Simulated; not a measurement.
**Simulated STM of Au(311)**

Aim: Tersoff-Hamann images and vacuum spectra of Au(311).

Method: plane-wave DFT, PBE, built-in PAW, in the first sound run; inputs show where later runs differ.

## Step 1: Starting point

The cell holds 8 atoms: 8 Au. Its edges and angles: a = 2.885 Å, b = 4.997 Å, c = 25.611 Å, α = 90.0°, β = 90.0°, γ = 106.8°. Vacuum lies along c.

## Step 2: Relaxing the slab

The structure is relaxed first, because levels and dipoles at a surface follow the positions of the outer atoms.

input.yaml reads:

```yaml
crystal:
  lattice:
    - [2.88499567, 0.0, 0.0]
    - [-1.44249783, 4.78422408, 0.0]
    - [0.0, 0.0, 25.6111640011]
  atoms:
    - { symbol: Au, position: [0.81818182, 0.63636364, 0.3318865163] }
    - { symbol: Au, position: [0.09090909, 0.18181818, 0.3799189402] }
    - { symbol: Au, position: [0.36363636, 0.72727273, 0.4279513641] }
    - { symbol: Au, position: [0.63636364, 0.27272727, 0.475983788] }
    - { symbol: Au, position: [0.90909091, 0.81818182, 0.524016212] }
    - { symbol: Au, position: [0.18181818, 0.36363636, 0.5720486359] }
    - { symbol: Au, position: [0.45454545, 0.90909091, 0.6200810598] }
    - { symbol: Au, position: [0.72727273, 0.45454545, 0.6681134837] }
kpoints:
  mp_grid: { grid: [10, 6, 1] }
hamiltonian:
  xc: pbe
scf:
  occupations: { method: fermi_dirac, width: 0.1 }
  convergence: { dr2_threshold: 1.0e-08 }
efield:
  axis: 3
  dipole_correction: true
  ramp_position: 0.97
  ramp_width: 0.06
relax:
  f_tol: 0.015
  max_steps: 90
  constraints: [{ sites: [0, 1] }]
output:
  write_potential: true
  write_density: true
  volumetric_format: npy
```

Launch:

```sh
dft run input.yaml --threads 4 --pin off --max-ram 6144MiB --backend cpu --events-out ev --progress --plain --runs-dir out
```

Numbers of over 12 decimals in the logs are rounded to 6 here.

Log:

```text
Warning: crystal.symmetry: narrowed to the stabiliser of the k-point mesh — unitary ops 2 → 1; excluded 1 operation that carries a point of the 10×6×1 mesh (shift [0, 0, 0]) off the mesh (the run samples exactly the mesh kpoints.mp_grid names, as under crystal.symmetry.detect: false, and its converged state has the mesh's symmetry, not the crystal's; ε∞, the Born charges and the force constants of a linear response (`dielectric:` by the response, `phonons.method: dfpt`) are averaged over those of the crystal's operations that the state keeps within a tolerance, where `mesh_tensors`, `unaveraged_element` or `gamma_mean_max_change_ev_ang2` stands beside them; [rest of the remark cut]
Engine: dft, aarch64-unknown-linux-gnu
Pseudopotentials: kind: paw
Pseudopotential: Au, paw, valence charge 19, recommended cutoff 420 eV (normal), Au.paw
Functional definition: PBE
  parameter kappa = 0.804
  parameter beta = 0.066725
  exchange = pbe_x(kappa = kappa, mu = beta*pi^2/3)
  correlation = pbe_c(beta = beta)
Crystal: 8 atoms, lattice volume = 353.497 Å³
Basis set: ecut = 420 eV, 6911 PW (Γ), exchange–correlation on 40×72×360 points (8 copies of the dense FFT grid, shifted against one another)
Bands: 92, of which v1, the nominal top of the filled ones, is band 76 counted from 1 (75 counted from 0)
Symmetry: 1 space group operations
k-points: 32 of 60 (time reversal used)
Non-local potential: Au, projectors of the file, l = 0: 3, l = 1: 2, l = 2: 2, l = 3: 1
PAW form: soft (Blöchl's): semilocal exchange-correlation on the pseudo side does not see the compensation charge
PAW one-centre angular grid: Au, 590 points (default); XC on 64 Gauss nodes
Initial density: superposition of atomic densities (neutral atoms: chi_scale 0, normalization atom), corrected by the library's trained network
Initial wavefunctions: pseudopotential atomic-orbital guess
Functional: x = pbe(κ = 0.804, μ = 0.219515), c = pbe(β = 0.066725)
SCF iter   1: F=—  HF=-105192.982924 eV  |F-HF|=—  |Δ(HF+E_count)|=         —  Δρ=2.73e-3  dr2=4.16e-1  ethr=1.77e-3  p=-0.000 e·Å  D=-6.23e-14 V/Å  ΔV_dip=0.00 eV  dr2_dipole=1.12e-8  V_vac-E_F(+/−)=4.59/4.59 eV  ⟨swp⟩=7.2  Hψ=12098  notcnv=0  defer=119
efield: sawtooth ramp at fractional position 0.9700 (set: `efield.ramp_position`, or a place that a band, a saddle search or an elastic batch's reference lends), width 0.0600; the density the first Hamiltonian is built on has a dipole p = -0.000 e·Å; the dipole correction subtracts the counter field D = -6.23e-14 V/Å, which shifts the + side's vacuum level by +0.00 eV against the − side's; the planar-averaged density in the ramp window peaks in size at 8.9e-6 e/Å³
preconditioner: auto → LDOS  [metal: Δε(μ)=0.032 eV  Ē_g=8.955 eV  σ=0.100 eV  W_gap=0.08  n_scr=72 (ndim 8)  ℏωp=18.5 eV  f_vac=0.563  D(μ)=2.70/eV (n_scr^D=8)  β→1.0]
SCF iter   2: F=—  HF=-105192.979726 eV  |F-HF|=—  |Δ(HF+E_count)|=   3.20e-3  Δρ=1.89e-3  dr2=4.66e-2  ethr=2.73e-4  p=-0.000 e·Å  D=-2.04e-5 V/Å  ΔV_dip=0.00 eV  dr2_dipole=1.39e-7  V_vac-E_F(+/−)=5.04/5.04 eV  ⟨swp⟩=2.3  Hψ=4624  notcnv=0  defer=180
SCF iter   3: F=—  HF=-105192.974327 eV  |F-HF|=—  |Δ(HF+E_count)|=   5.40e-3  Δρ=5.73e-4  dr2=2.47e-3  ethr=3.07e-5  p=0.000 e·Å  D=2.68e-6 V/Å  ΔV_dip=-0.00 eV  dr2_dipole=4.79e-9  V_vac-E_F(+/−)=4.95/4.95 eV  ⟨swp⟩=2.0  Hψ=4271  notcnv=0  defer=180
SCF iter   4: F=—  HF=-105192.973976 eV  |F-HF|=—  |Δ(HF+E_count)|=   3.51e-4  Δρ=1.74e-4  dr2=2.45e-4  ethr=1.62e-6  p=-0.000 e·Å  D=-3.61e-6 V/Å  ΔV_dip=0.00 eV  dr2_dipole=1.25e-9  V_vac-E_F(+/−)=4.97/4.97 eV  ⟨swp⟩=2.9  Hψ=5163  notcnv=0  defer=180
SCF iter   5: F=—  HF=-105192.973949 eV  |F-HF|=—  |Δ(HF+E_count)|=   2.69e-5  Δρ=4.43e-5  dr2=8.76e-6  ethr=1.61e-7  p=0.000 e·Å  D=2.89e-7 V/Å  ΔV_dip=-0.00 eV  dr2_dipole=3.33e-10  V_vac-E_F(+/−)=4.97/4.97 eV  ⟨swp⟩=2.5  Hψ=4616  notcnv=0  defer=180
SCF iter   6: F=—  HF=-105192.973944 eV  |F-HF|=—  |Δ(HF+E_count)|=   4.92e-6  Δρ=1.57e-5  dr2=1.13e-6  ethr=5.76e-9  p=-0.000 e·Å  D=-1.29e-7 V/Å  ΔV_dip=0.00 eV  dr2_dipole=5.66e-11  V_vac-E_F(+/−)=4.97/4.97 eV  ⟨swp⟩=2.6  Hψ=5329  notcnv=0  defer=178
SCF iter   7: F=—  HF=-105192.973945 eV  |F-HF|=—  |Δ(HF+E_count)|=   8.92e-7  Δρ=5.00e-6  dr2=9.52e-8  ethr=7.44e-10  p=-0.000 e·Å  D=-1.46e-7 V/Å  ΔV_dip=0.00 eV  dr2_dipole=1.03e-11  V_vac-E_F(+/−)=4.97/4.97 eV  ⟨swp⟩=2.1  Hψ=4224  notcnv=0  defer=178
SCF iter   8: F=—  HF=-105192.973945 eV  |F-HF|=—  |Δ(HF+E_count)|=   1.16e-7  Δρ=1.86e-6  dr2=2.13e-8  ethr=6.58e-12  p=0.000 e·Å  D=9.99e-8 V/Å  ΔV_dip=-0.00 eV  dr2_dipole=8.62e-13  V_vac-E_F(+/−)=4.97/4.97 eV  ⟨swp⟩=10.9  Hψ=21205  notcnv=0
SCF iter   9: F=-105192.973945 eV  HF=-105192.973945 eV  |F-HF|=1.57e-8  |Δ(HF+E_count)|=   1.80e-8  Δρ=5.62e-7  dr2=1.09e-9  ethr=6.58e-12  p=-0.000 e·Å  D=-2.05e-8 V/Å  ΔV_dip=0.00 eV  dr2_dipole=1.80e-13  V_vac-E_F(+/−)=4.97/4.97 eV  ⟨swp⟩=9.7  Hψ=19653  notcnv=0
SCF 1 converged in 9 iterations: F = -105192.973945 eV  dr2 = 1.09e-9
  greatest PAW one-centre occupation: 1.000 electrons in one spin orbital (limit 2), on the Au atom at site 3 (counted from 0), in its partial waves of l = 0
relax step   1: F+E_penalty+E_count = -105192.97394516 eV  Δ(F+E_penalty+E_count) = +0.000e0 eV  max|allowed force component| = 6.905e-1 eV/Å  Δτ_max = 0.0000 Å  (9 SCF iters, accepted)
Initial density: handed on by an earlier stage of this run
Initial wavefunctions: those handed on with the density
iter 1 solved again at ethr=5.67e-5 eV; its pass at ethr=3.10e-3 eV (dr2=8.62e-2 eV) is discarded
SCF iter   1: F=—  HF=-105193.087944 eV  |F-HF|=—  |Δ(HF+E_count)|=         —  Δρ=4.35e-3  dr2=7.55e-2  ethr=5.67e-5  p=-0.000 e·Å  D=-8.60e-7 V/Å  ΔV_dip=0.00 eV  dr2_dipole=2.02e-3  V_vac-E_F(+/−)=4.99/4.99 eV  ⟨swp⟩=2.0  Hψ=11624  notcnv=0  defer=183
efield: sawtooth ramp at fractional position 0.9700 (set: `efield.ramp_position`, or a place that a band, a saddle search or an elastic batch's reference lends), width 0.0600; the density the first Hamiltonian is built on has a dipole p = -0.000 e·Å; the dipole correction subtracts the counter field D = -8.60e-7 V/Å, which shifts the + side's vacuum level by +0.00 eV against the − side's; the planar-averaged density in the ramp window peaks in size at 7.2e-6 e/Å³
preconditioner: auto → LDOS  [metal: Δε(μ)=0.015 eV  Ē_g=9.003 eV  σ=0.100 eV  W_gap=0.04  n_scr=72 (ndim 8)  ℏωp=18.5 eV  f_vac=0.560  D(μ)=2.66/eV (n_scr^D=8)  β→1.0]
[...]
SCF iter   5: F=—  HF=-105193.118423 eV  |F-HF|=—  |Δ(HF+E_count)|=   1.28e-4  Δρ=1.52e-4  dr2=1.51e-4  ethr=5.06e-7  p=0.000 e·Å  D=1.37e-4 V/Å  ΔV_dip=-0.00 eV  dr2_dipole=2.17e-5  V_vac-E_F(+/−)=4.98/4.98 eV  ⟨swp⟩=2.0  Hψ=3794  notcnv=0  defer=182
SCF iter   6: F=—  HF=-105193.118416 eV  |F-HF|=—  |Δ(HF+E_count)|=   7.17e-6  Δρ=3.06e-5  dr2=1.07e-5  ethr=9.91e-8  p=-0.000 e·Å  D=-2.69e-5 V/Å  ΔV_dip=0.00 eV  dr2_dipole=2.78e-6  V_vac-E_F(+/−)=4.98/4.98 eV  ⟨swp⟩=2.1  Hψ=4285  notcnv=0  defer=182
SCF iter   7: F=—  HF=-105193.118403 eV  |F-HF|=—  |Δ(HF+E_count)|=   1.25e-5  Δρ=7.40e-6  dr2=2.84e-7  ethr=7.03e-9  p=-0.000 e·Å  D=-6.90e-5 V/Å  ΔV_dip=0.00 eV  dr2_dipole=4.90e-8  V_vac-E_F(+/−)=4.98/4.98 eV  ⟨swp⟩=2.0  Hψ=4113  notcnv=0  defer=178
SCF iter   8: F=—  HF=-105193.118403 eV  |F-HF|=—  |Δ(HF+E_count)|=   2.07e-7  Δρ=1.95e-6  dr2=1.69e-8  ethr=1.87e-10  p=-0.000 e·Å  D=-6.91e-5 V/Å  ΔV_dip=0.00 eV  dr2_dipole=5.24e-11  V_vac-E_F(+/−)=4.98/4.98 eV  ⟨swp⟩=2.7  Hψ=5799  notcnv=0  defer=178
SCF iter   9: F=-105193.118403 eV  HF=-105193.118403 eV  |F-HF|=4.07e-9  |Δ(HF+E_count)|=   2.81e-8  Δρ=6.04e-7  dr2=1.24e-9  ethr=6.58e-12  p=-0.000 e·Å  D=-6.78e-5 V/Å  ΔV_dip=0.00 eV  dr2_dipole=5.65e-11  V_vac-E_F(+/−)=4.98/4.98 eV  ⟨swp⟩=9.6  Hψ=19607  notcnv=0
SCF 3 converged in 9 iterations: F = -105193.118403 eV  dr2 = 1.24e-9
relax step   3: F+E_penalty+E_count = -105193.11840350 eV  Δ(F+E_penalty+E_count) = -4.644e-2 eV  max|allowed force component| = 9.394e-2 eV/Å  Δτ_max = 0.1843 Å  (9 SCF iters, accepted)
[...]
relax step   4: F+E_penalty+E_count = -105193.12074854 eV  Δ(F+E_penalty+E_count) = -2.345e-3 eV  max|allowed force component| = 2.782e-2 eV/Å  Δτ_max = 0.0633 Å  (8 SCF iters, accepted)
SCF iter   1: F=—  HF=-105193.121091 eV  |F-HF|=—  |Δ(HF+E_count)|=         —  Δρ=3.61e-4  dr2=3.81e-4  ethr=3.73e-6  p=0.000 e·Å  D=1.54e-4 V/Å  ΔV_dip=-0.00 eV  dr2_dipole=8.83e-6  V_vac-E_F(+/−)=4.99/5.00 eV  ⟨swp⟩=2.9  Hψ=6084  notcnv=0  defer=182
efield: sawtooth ramp at fractional position 0.9700 (set: `efield.ramp_position`, or a place that a band, a saddle search or an elastic batch's reference lends), width 0.0600; the density the first Hamiltonian is built on has a dipole p = 0.000 e·Å; the dipole correction subtracts the counter field D = 1.54e-4 V/Å, which shifts the + side's vacuum level by -0.00 eV against the − side's; the planar-averaged density in the ramp window peaks in size at 6.7e-6 e/Å³
preconditioner: auto → LDOS  [metal: Δε(μ)=0.040 eV  Ē_g=8.864 eV  σ=0.100 eV  W_gap=0.10  n_scr=72 (ndim 8)  ℏωp=18.5 eV  f_vac=0.552  D(μ)=2.79/eV (n_scr^D=8)  β→1.0]
SCF iter   2: F=—  HF=-105193.121085 eV  |F-HF|=—  |Δ(HF+E_count)|=   5.61e-6  Δρ=2.32e-4  dr2=4.78e-4  ethr=2.50e-7  p=-0.000 e·Å  D=-3.72e-5 V/Å  ΔV_dip=0.00 eV  dr2_dipole=4.19e-5  V_vac-E_F(+/−)=5.00/4.99 eV  ⟨swp⟩=2.9  Hψ=5932  notcnv=0  defer=182
SCF iter   3: F=—  HF=-105193.120977 eV  |F-HF|=—  |Δ(HF+E_count)|=   1.09e-4  Δρ=4.90e-5  dr2=1.57e-5  ethr=2.50e-7  p=0.000 e·Å  D=2.08e-4 V/Å  ΔV_dip=-0.01 eV  dr2_dipole=4.34e-8  V_vac-E_F(+/−)=4.99/4.99 eV  ⟨swp⟩=2.0  Hψ=4584  notcnv=0  defer=182
SCF iter   4: F=—  HF=-105193.120983 eV  |F-HF|=—  |Δ(HF+E_count)|=   6.78e-6  Δρ=2.25e-5  dr2=3.78e-6  ethr=1.03e-8  p=0.000 e·Å  D=1.49e-4 V/Å  ΔV_dip=-0.00 eV  dr2_dipole=6.75e-9  V_vac-E_F(+/−)=4.99/4.99 eV  ⟨swp⟩=2.7  Hψ=5158  notcnv=0  defer=182
SCF iter   5: F=—  HF=-105193.120967 eV  |F-HF|=—  |Δ(HF+E_count)|=   1.63e-5  Δρ=6.05e-6  dr2=2.10e-7  ethr=2.49e-9  p=0.000 e·Å  D=1.61e-4 V/Å  ΔV_dip=-0.00 eV  dr2_dipole=7.86e-10  V_vac-E_F(+/−)=4.99/4.99 eV  ⟨swp⟩=2.0  Hψ=4210  notcnv=0  defer=182
SCF iter   6: F=—  HF=-105193.120967 eV  |F-HF|=—  |Δ(HF+E_count)|=   3.45e-8  Δρ=1.35e-6  dr2=1.30e-8  ethr=1.38e-10  p=0.000 e·Å  D=1.63e-4 V/Å  ΔV_dip=-0.00 eV  dr2_dipole=1.15e-10  V_vac-E_F(+/−)=4.99/4.99 eV  ⟨swp⟩=2.0  Hψ=4407  notcnv=0  defer=182
SCF iter   7: F=-105193.120967 eV  HF=-105193.120967 eV  |F-HF|=1.86e-9  |Δ(HF+E_count)|=   9.84e-9  Δρ=3.85e-7  dr2=6.68e-10  ethr=6.58e-12  p=0.000 e·Å  D=1.62e-4 V/Å  ΔV_dip=-0.00 eV  dr2_dipole=8.25e-13  V_vac-E_F(+/−)=4.99/4.99 eV  ⟨swp⟩=9.4  Hψ=19411  notcnv=0
SCF 5 converged in 7 iterations: F = -105193.120967 eV  dr2 = 6.68e-10
relax step   5: F+E_penalty+E_count = -105193.12096703 eV  Δ(F+E_penalty+E_count) = -2.185e-4 eV  max|allowed force component| = 6.158e-3 eV/Å  Δτ_max = 0.0169 Å  (7 SCF iters, accepted)
NSCF: frozen V_eff on 32 k-points
the band table was solved once a step of the walk had ended and its energy, with any forces and stress, was formed, with the checks that follow a solve (16370 applications of the Hamiltonian). They found nothing against the state; the energy, forces and stress were not computed again (output.eigenvalues in the input reference)
SCF converged after 7 iterations
Free energy (F): -105193.120967 eV
Harris-Foulkes:  -105193.120967 eV  (|F-HF|=1.86e-9)
Internal energy: -105193.031769 eV  (E = F + TS)
E sigma→0 (E₀):  -105193.076368 eV
Entropy (-TS):   -0.089198 eV (-11.150 meV/atom)
Fermi energy:    4.823621 eV
Dipole field:    D = 0.000163 V/Å  (p = 0.000319 e·Å, saw-weighted, corrected)
Work function:   Φ+ = 4.9902 eV   Φ− = 4.9943 eV
Levels:          The Fermi level and band energies are counted from a zero that moves with the ramp; work functions are not
--- Per-component energies (eV) ---
  E_band       = -3997.111270
  E_kinetic    = 4833.194898
  E_local      = -246795.645227  (includes V_loc(G=0)·N_el)
  E_nonlocal   = 595.607431
  E_hartree    = 121229.696055
  E_xc         = -1818.738899
  E_vxc        = -2194.239807  (∫ρ·V_xc dr)
  E_paw        = -77655.222754  (= ΣΔE_a)
  E_vpaw       = -2895.426988  (= ΣTr[D̂ρ^β])
  E_aug_tail   = 0.011533  (compensation charges beyond the density's cutoff)
  E_efield     = 0.000000  (sawtooth field / dipole correction)
  E_vefield    = -0.004232  (∫n·V_field dr)
  E_ewald      = 94418.065195
  E_smearing   = -0.089198  (= −TS)
  E_closure    = 0.000000  (closes the sum)
  Σ components = -105193.120967   (vs F -105193.120967, Δ=0.00e0)
--- Forces (eV/Å), atoms counted from 1 ---
  atom   1  Au     0.00198558    -0.03796339     0.26237648
  atom   2  Au    -0.00176318     0.03836681    -0.26067003
  atom   3  Au    -0.00003711     0.00022645     0.00076545
  atom   4  Au    -0.00015128    -0.00041380     0.00018393
  atom   5  Au     0.00002032    -0.00009688    -0.00480138
  atom   6  Au     0.00003344    -0.00093851    -0.00113353
  atom   7  Au    -0.00013452     0.00364499     0.00615776
  atom   8  Au     0.00004697    -0.00282453    -0.00286986
  max |Σ_I F_I| component: 8.80e-6 eV/Å
--- Band table (eV; the first three rows and the last of 32) ---
  k-point 0: bands = [... 72 lower, 2.9442, 3.0005, 3.0497, 3.4059, 4.8934, 5.2718, 6.6138, 7.1149, ... 12 higher]
  k-point 1: bands = [... 72 lower, 2.9374, 3.0669, 3.0869, 3.4129, 3.8415, 5.0725, 5.3171, 6.7171, ... 12 higher]
  k-point 2: bands = [... 72 lower, 2.8261, 2.9254, 3.1252, 3.2004, 3.5145, 3.8059, 4.8748, 5.5731, ... 12 higher]
  k-point 31: bands = [... 72 lower, 4.6869, 5.0293, 5.2534, 5.7135, 6.5418, 6.8837, 7.3944, 7.8972, ... 12 higher]
--- Relaxed structure (5 steps of the walk, 5 accepted, 0 SCFs on fresh bases) ---
  F+E_penalty+E_count = -105193.12096703 eV   max|allowed force component| = 6.158e-3 eV/Å
  atoms:
    - { symbol: Au, position: [0.81818182, 0.63636364, 0.331887] }
    - { symbol: Au, position: [0.090909, 0.18181818, 0.3799189402] }
    - { symbol: Au, position: [0.364994, 0.731953, 0.430715] }
    - { symbol: Au, position: [0.634978, 0.271948, 0.482015] }
    - { symbol: Au, position: [0.903798, 0.808910, 0.531831] }
    - { symbol: Au, position: [0.173429, 0.348792, 0.581785] }
    - { symbol: Au, position: [0.452577, 0.907888, 0.636658] }
    - { symbol: Au, position: [0.723868, 0.452398, 0.678534] }
```

Run time: 2.5 min. Hardware: 4 threads of Arm Neoverse V1, shared host; peak memory 1.3 GiB; 10 min of CPU time.

Relaxation path:

```
step  energy less that of the first step (eV)  largest force component (eV/Å)
   1                                   0.0000                          0.6905
   2                                  -0.0980                          0.1652
   3                                  -0.1445                          0.0939
   4                                  -0.1468                          0.0278
   5                                  -0.1470                          0.0062
```

The atoms that moved most (Å):

```
atom      dx      dy     dz  length
 Au7  -0.004  -0.006  0.425   0.425
 Au8  -0.007  -0.010  0.267   0.267
 Au6  -0.003  -0.071  0.249   0.259
 Au5  -0.002  -0.044  0.200   0.205
 Au4  -0.003  -0.004  0.154   0.155
 Au3  -0.003   0.022  0.071   0.074
```

This step gave:

* energy at zero smearing: -105193.0764 eV
* work function, upper face: 4.990 eV
* dipole along the normal: 3.19e-4 e·Å

The relaxation took 5 steps and lowered the energy by 0.15 eV; the largest force on the free atoms ends at 0.0062 eV/Å.

The work function of the upper face is 4.99 eV.

(Part 1 of 3 ends here.)

[Logs are printed without paths, hosts, clocks, repeated set-up lines and the standing remarks that a program may print on its own settings, such as how far it seeks lower states.]

[Hosts, paths, dates, database ids (printed as entryN), source tags and the programs' standing remarks are cut or masked in the printed files.]
